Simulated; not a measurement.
Entries from a set of simulations; values are calculated unless marked as measured.

### V3AuC antiperovskite: phonon-mediated transition temperature

It takes space group Pm-3m (No. 221, cubic). Conventional cell: a = 4.000 Å, b = 4.000 Å, c = 4.000 Å, α = 90.00°, β = 90.00°, γ = 90.00°. Nearest to Au lie 12 V at 2.83 Å. V has 2 C at 2.00 Å and 4 Au at 2.83 Å and 8 V at 2.83 Å nearest. Nearest to C lie 6 V at 2.00 Å. Farther neighbours are not listed.

```xyz
5
Lattice="3.9999 0.0000 0.0000 0.0000 3.9999 0.0000 0.0000 0.0000 3.9999" Properties=species:S:1:pos:R:3 pbc="T T T"
Au    0.0000    0.0000    0.0000
V     1.9999    1.9999    0.0000
V     1.9999    0.0000    1.9999
V     0.0000    1.9999    1.9999
C     1.9999    1.9999    1.9999
```

```yaml
method: DFT PBE, scalar-relativistic, plane waves, PAW
program: unnamed code
settings_of_one_run: cutoff 420 eV, 8×8×8 k-mesh, Methfessel-Paxton occupations, smearing width 0.2 eV, 12×12×12 scattering mesh, 2×2×2 q-mesh
cost: 7 runs, 25 min in all on 4 threads of Arm Neoverse V1, shared host (the runs of this entry)
notes: The structure was built from a prototype and need not be the compound’s stable phase. This run has no spin polarisation, although V can carry a moment. The resistivity is not converged: the component that moves most changes by 22 % between the two finest meshes at 300 K. No spin–orbit coupling, which matters for Au. The structure is a hand-built model. By the run’s own test λ is not converged in the fine mesh: it moves by 13 % between the two finest. The run’s transport test calls it not converged in the mesh; ρ(300 K) moves by 22 % in the component that moves most. The compound is a prototype filled by a generator; whether it can be made, and whether it orders so, was not tested. μ* is a typed number, phonons are harmonic, and spin fluctuations are left out; with λ this near or under μ*(1 + 0.62 λ), the formulas give Tc only to its order of magnitude, or none.
meshes: q 2×2×2, k 8×8×8, scattering 12×12×12
coupling_constant_lambda: 0.213
log_mean_phonon_energy_omega_log: 19.1 meV
```

In the last run (PBE, q 2×2×2, k 8×8×8, scattering 12×12×12), with λ = 0.21 and ħω_log = 19.1 meV, Tc at μ* = 0.13 is under 1 mK by the formulas. In that run Allen and Dynes's formula gives no transition above 0.05 K at μ* = 0.10 or more.

[Logs are printed without paths, hosts, clocks, repeated set-up lines and the standing remarks that a program may print on its own settings, such as how far it seeks lower states.]

[Hosts, paths, dates, database ids (printed as entryN), source tags and the programs' standing remarks are cut or masked in the printed files.]
